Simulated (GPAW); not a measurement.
# Calculated records

```
rock-salt (TiN)₁₋ₓ(TaN)ₓ at x = 1: the N K absorption edge
1.0
     0.00000    4.34000    4.34000
     4.34000    0.00000    4.34000
     4.34000    4.34000    0.00000
Ta N
8 8
Direct
  0.00000 0.00000 0.00000
  0.00000 0.00000 0.50000
  0.00000 0.50000 0.00000
  0.00000 0.50000 0.50000
  0.50000 0.00000 0.00000
  0.50000 0.00000 0.50000
  0.50000 0.50000 0.00000
  0.50000 0.50000 0.50000
  0.75000 0.25000 0.25000
  0.75000 0.25000 0.75000
  0.75000 0.75000 0.25000
  0.75000 0.75000 0.75000
  0.25000 0.25000 0.25000
  0.25000 0.25000 0.75000
  0.25000 0.75000 0.25000
  0.25000 0.75000 0.75000
# method: X-ray absorption from dipole matrix elements to empty bands, plane-wave PAW LDA (and 1 further level or step)
# program: GPAW 26.7.0
# settings of one run: absorber element N, edge K, core hole XCH, cutoff 500 eV, 5×5×5 k-mesh, smearing width 0.1 eV, charge keyword -1 e, hole distance 6.138 Å, k mesh spectrum 6×6×6, empty bands 126, core width tabulated 0.1163 eV
# cost: 3 runs, 11 min in all on 4 MPI ranks of Intel Xeon at 2.50GHz (Skylake/Cascade Lake), shared host (the runs of this entry)
# absorber and edge: N K, atom 2 of the ground-state input (counted from 1)
# surroundings: 6 Ta at 2.17 Å (octahedral)
# highest intensity below 16 eV: 1.5 eV above the zero, height 2.40
# photon energy of the zero, with the added terms: 395.2 eV (raw 403.0 eV; LDA puts this hole about 4 eV below PBE, itself good to a few eV)
```

[Logs are printed without paths, hosts, clocks, repeated set-up lines and the standing remarks that a program may print on its own settings, such as how far it seeks lower states.]

[Hosts, paths, dates, database ids (printed as entryN), source tags and the programs' standing remarks are cut or masked in the printed files.]

[Lists of maxima count a maximum above −3 eV only where it reaches 4 % of the highest in the window and stands out from its surroundings by 2 % of it (1.5 % where it reaches 55 %); shoulders and weaker maxima are passed over, and of the rest the first, up to two pre-edge ones and the few strongest are named.]
